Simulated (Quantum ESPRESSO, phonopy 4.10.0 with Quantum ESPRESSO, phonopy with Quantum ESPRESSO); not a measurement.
# WSe2, 3 layers: zone-centre modes from displaced atoms, part 2 of 2

Is this structure of WSe2, 3 layers stable at the zone centre?

Quantum ESPRESSO 7.5; DFT PBEsol+D3, plane waves, GBRV ultrasoft pseudopotentials (first level; the others are named where they enter).

So far. Step 4 (From forces to phonons, Quantum ESPRESSO PBEsol+D3 (own …): The lowest optical mode at Γ lies at 12 cm⁻¹. The 6 lowest optical modes, in which whole layers slide or breathe, lie at 12, 20, 23 and 35 cm⁻¹.

## 7. Force constants by phonopy, Quantum ESPRESSO LDA (own cell)

Level of this step: DFT LDA, scalar-relativistic, plane waves, JTH PAW pseudopotentials (phonopy 4.10.0 with Quantum ESPRESSO).

The input, phonons.py:

```python
import numpy as np
import phonopy

ph = phonopy.load('phonopy_disp.yaml', produce_fc=False, is_nac=False)
f = np.load('forces.npy')
ph.forces = f - f.mean(axis=1, keepdims=True)
ph.produce_force_constants()
ph.symmetrize_force_constants()
ph.run_qpoints([[0, 0, 0]])
print('THz', np.round(ph.qpoints.frequencies[0], 3))
ph.set_irreps([0, 0, 0], degeneracy_tolerance=0.05)
ph.show_irreps()
```

On the command line:

```bash
$ python phonons.py
```

The log of the run:

```text
THz [-0.     0.     0.     0.299  0.299  0.614  0.643  0.643  1.034  5.26
  5.26   5.277  5.277  5.294  5.294  7.458  7.458  7.486  7.486  7.486
  7.486  7.512  7.544  7.572  9.287  9.331  9.332]

-------------------------------
  Irreducible representations
-------------------------------
q-point: [0. 0. 0.]
Point group: -6m2
Point group at q-point: -6m2

Original rotation matrices:

     1         2         3         4         5         6
 --------  --------  --------  --------  --------  --------
  1  0  0  -1  1  0   0 -1  0   1  0  0  -1  1  0   0 -1  0
  0  1  0  -1  0  0   1 -1  0   0  1  0  -1  0  0   1 -1  0
  0  0  1   0  0 -1   0  0  1   0  0 -1   0  0  1   0  0 -1

     7         8         9        10        11        12
 --------  --------  --------  --------  --------  --------
  0 -1  0   1  0  0  -1  1  0   0 -1  0   1  0  0  -1  1  0
 -1  0  0   1 -1  0   0  1  0  -1  0  0   1 -1  0   0  1  0
  0  0 -1   0  0  1   0  0 -1   0  0  1   0  0 -1   0  0  1

Transformation matrix:

 1.000 -0.000  0.000
-0.000  1.000  0.000
 0.000  0.000  1.000

Rotation matrices after transformation matrix:

     E        S3        C3        sgh       C3        S3
 --------  --------  --------  --------  --------  --------
  1  0  0  -1  1  0   0 -1  0   1  0  0  -1  1  0   0 -1  0
  0  1  0  -1  0  0   1 -1  0   0  1  0  -1  0  0   1 -1  0
  0  0  1   0  0 -1   0  0  1   0  0 -1   0  0  1   0  0 -1

    C'2       sgv       C'2       sgv       C'2       sgv
 --------  --------  --------  --------  --------  --------
  0 -1  0   1  0  0  -1  1  0   0 -1  0   1  0  0  -1  1  0
 -1  0  0   1 -1  0   0  1  0  -1  0  0   1 -1  0   0  1  0
  0  0 -1   0  0  1   0  0 -1   0  0  1   0  0 -1   0  0  1

Character table:

  1 (  -0.000): Not found. Try adjusting tolerance value in IRREPS.
    ( 3,   0.0) ( 2, 180.0) ( 0,   0.0) ( 1,   0.0) ( 0,   0.0) ( 2, 180.0)
    ( 1, 180.0) ( 1,   0.0) ( 1, 180.0) ( 1,   0.0) ( 1, 180.0) ( 1,   0.0)

  4 (   0.299): E''
    ( 2,   0.0) ( 1,   0.0) ( 1, 180.0) ( 2, 180.0) ( 1, 180.0) ( 1,   0.0)
    ( 0,   0.0) ( 0,   0.0) ( 0,   0.0) ( 0,   0.0) ( 0,   0.0) ( 0,   0.0)

  6 (   0.614): Not found. Try adjusting tolerance value in IRREPS.
    ( 3,   0.0) ( 0,   0.0) ( 0,   0.0) ( 3,   0.0) ( 0,   0.0) ( 0,   0.0)
    ( 1,   0.0) ( 1,   0.0) ( 1,   0.0) ( 1,   0.0) ( 1,   0.0) ( 1,   0.0)

  9 (   1.034): A2''
    ( 1,   0.0) ( 1, 180.0) ( 1,   0.0) ( 1, 180.0) ( 1,   0.0) ( 1, 180.0)
    ( 1, 180.0) ( 1,   0.0) ( 1, 180.0) ( 1,   0.0) ( 1, 180.0) ( 1,   0.0)

 10 (   5.260): Not found. Try adjusting tolerance value in IRREPS.
    ( 6,   0.0) ( 1,   0.0) ( 3, 180.0) ( 2, 180.0) ( 3, 180.0) ( 1,   0.0)
    ( 0,   0.0) ( 0,   0.0) ( 0,   0.0) ( 0,   0.0) ( 0,   0.0) ( 0,   0.0)

 16 (   7.458): Not found. Try adjusting tolerance value in IRREPS.
    ( 9,   0.0) ( 0,   0.0) ( 0,   0.0) ( 3,   0.0) ( 0,   0.0) ( 0,   0.0)
    ( 1,   0.0) ( 3,   0.0) ( 1,   0.0) ( 3,   0.0) ( 1,   0.0) ( 3,   0.0)

 25 (   9.287): Not found. Try adjusting tolerance value in IRREPS.
    ( 3,   0.0) ( 1, 180.0) ( 3,   0.0) ( 1, 180.0) ( 3,   0.0) ( 1, 180.0)
    ( 1, 180.0) ( 3,   0.0) ( 1, 180.0) ( 3,   0.0) ( 1, 180.0) ( 3,   0.0)
```

Numbers from this step:

```yaml
lowest_optical_zone_centre_mode: 9.97 cm⁻¹
```

No LO-TO term; unit eigenvectors of the mass-weighted matrix. Modes at Γ, with each element's share of the kinetic energy:

```csv
mode,frequency (cm⁻¹),W %,Se %
1,0.0,54,46
2,0.0,54,46
3,0.0,54,46
4,10.0,54,46
5,10.0,54,46
6,20.5,54,46
7,21.4,54,46
8,21.4,54,46
9,34.5,54,46
10,175.5,0,100
11,175.5,0,100
12,176.0,0,100
13,176.0,0,100
14,176.6,0,100
15,176.6,0,100
16,248.8,46,54
17,248.8,46,54
18,249.7,46,54
19,249.7,46,54
20,249.7,46,54
21,249.7,46,54
22,250.6,0,100
23,251.7,0,100
24,252.6,0,100
25,309.8,46,54
26,311.2,46,54
27,311.3,46,54
```

Displacements in mode 6 (20.5 cm⁻¹), the largest set to 1:
```
W1   0.00  0.00  1.00
W2   0.00  0.00  0.00
W3   0.00  0.00 -1.00
Se4  0.00  0.00  0.98
Se5  0.00  0.00  1.00
Se6  0.00  0.00 -0.02
Se7  0.00  0.00  0.02
Se8  0.00  0.00 -1.00
Se9  0.00  0.00 -0.98
```

Displacements in mode 17 (248.8 cm⁻¹), the largest set to 1:
```
W1  -0.05  0.00  0.00
W2   0.86  0.05  0.00
W3  -0.05  0.00  0.00
Se4  0.06  0.00  0.00
Se5  0.06  0.00  0.00
Se6 -1.00 -0.06  0.00
Se7 -1.00 -0.06  0.00
Se8  0.06  0.00  0.00
Se9  0.06  0.00  0.00
```

The highest optical mode goes from 311.3 cm⁻¹ in the first level to 311.3 cm⁻¹, in a cell 0.2 % smaller. The 6 lowest optical modes, in which whole layers slide or breathe, lie at 10, 20, 21 and 34 cm⁻¹.

## 8. Side by side: Quantum ESPRESSO PBEsol+D3 GBRV ultrasoft 40 (own cell) and Quantum ESPRESSO LDA JTH PAW 40 (own cell)

Modes are matched by rank at each shared wavevector, so modes of unlike symmetry can be paired where their order differs.

Numbers from this step:

```yaml
root_mean_square_difference: 1.06 cm⁻¹
largest_difference: 2.47 cm⁻¹
```

The 12 of 24 modes that differ most. Frequencies side by side:

```csv
q (reciprocal lattice),mode,Quantum ESPRESSO PBEsol+D3 GBRV ultrasoft 40 (own cell) (cm⁻¹),Quantum ESPRESSO LDA JTH PAW 40 (own cell) (cm⁻¹)
0 0 0,4,12.44,9.97
0 0 0,5,12.44,9.97
0 0 0,7,22.87,21.44
0 0 0,8,22.87,21.44
0 0 0,10,174.7,175.5
0 0 0,11,174.7,175.5
0 0 0,12,175.3,176
0 0 0,13,175.3,176
0 0 0,18,248.7,249.7
0 0 0,22,249.2,250.6
0 0 0,23,249.9,251.7
0 0 0,24,251.7,252.6
```

The largest difference on the solved modes is 2.5 cm⁻¹, 0.79 % of the first level's highest frequency.

## 9. The ladder

Results and cost are set side by side.

Optical modes at the zone centre, no LO-TO term; the CPU times of displaced-cell rows hold their relaxation where they had one. Levels:

```csv
level,volume (Å³/atom),highest (cm⁻¹),median (cm⁻¹),lowest optical (cm⁻¹),imaginary modes,CPU time (s)
Quantum ESPRESSO PBEsol+D3 GBRV ultrasoft 40 (own cell),31.9,311.3,212.3,12.4,0,18464
Quantum ESPRESSO LDA JTH PAW 40 (own cell),31.84,311.3,212.7,10,0,12486
```

The highest mode spans 311.3 to 311.3 cm⁻¹ over the rows.

## 10. What came out

```yaml
space_group_after_relaxation: P-6m2
highest_and_lowest_optical_mode_quantum_espresso_pbesol_d3_gbrv_ultrasoft_40_own_cell: 311 and 12 cm⁻¹
highest_and_lowest_optical_mode_quantum_espresso_lda_jth_paw_40_own_cell: 311 and 10 cm⁻¹
highest_optical_zone_centre_mode_no_lo_to_term_first_level: 311.3 cm⁻¹
```

With Quantum ESPRESSO PBEsol+D3 the optical modes of WSe2 at the zone centre run from 12 to 311 cm⁻¹, so it is stable at Γ. Each in its own relaxed cell, Quantum ESPRESSO LDA JTH PAW 40 misses Quantum ESPRESSO PBEsol+D3 GBRV ultrasoft 40 by 0.34 % of its highest frequency (root mean square). The rigid-layer modes lie at 12, 20, 23 and 35 cm⁻¹ with PBEsol+D3; 10, 20, 21 and 34 cm⁻¹ with LDA. The shear modes among them rest on in-plane shifts of a few thousandths of an Å and are less sure than the breathing modes. Where modes are paired by rank, a crossing of modes can hide larger changes than these shares show. No row of the table has an imaginary mode at the zone centre; other wavevectors were not solved. These are harmonic frequencies at zero temperature: anharmonic shifts and linewidths and thermal expansion are left out. Spin-orbit coupling is left out, which can matter for the heavy elements here. The sheet is repeated along c with vacuum between and no cut of the Coulomb interaction. The slab follows the bulk's usual stacking. Volumes include the vacuum, so their changes are changes of area. Without a dispersion term the binding between layers is left to the functional's own error: LDA binds by chance, gradient-corrected functionals hardly bind.

Wall times in the study that this comes from, which may hold more runs than are used here (Quantum ESPRESSO, WSe2, 9 atoms, k-mesh 9×9×1), all on 16 threads of Arm Neoverse V2, shared host:

| run | level | supercell | wall time |
| --- | --- | --- | --- |
| relax cell and atoms | PBEsol+D3 | – | 11 min |
| forces on displaced supercells | PBEsol+D3 | 1×1×1 | 8.4 min |
| forces on displaced supercells | LDA | 1×1×1 | 6.6 min |

[Host names and launcher messages were left out of these logs when they were recorded.]

[Logs are printed without paths, hosts, clocks, repeated set-up lines and the standing remarks that a program may print on its own settings, such as how far it seeks lower states.]

[Hosts, paths, dates, database ids (printed as entryN), source tags and the programs' standing remarks are cut or masked in the printed files.]
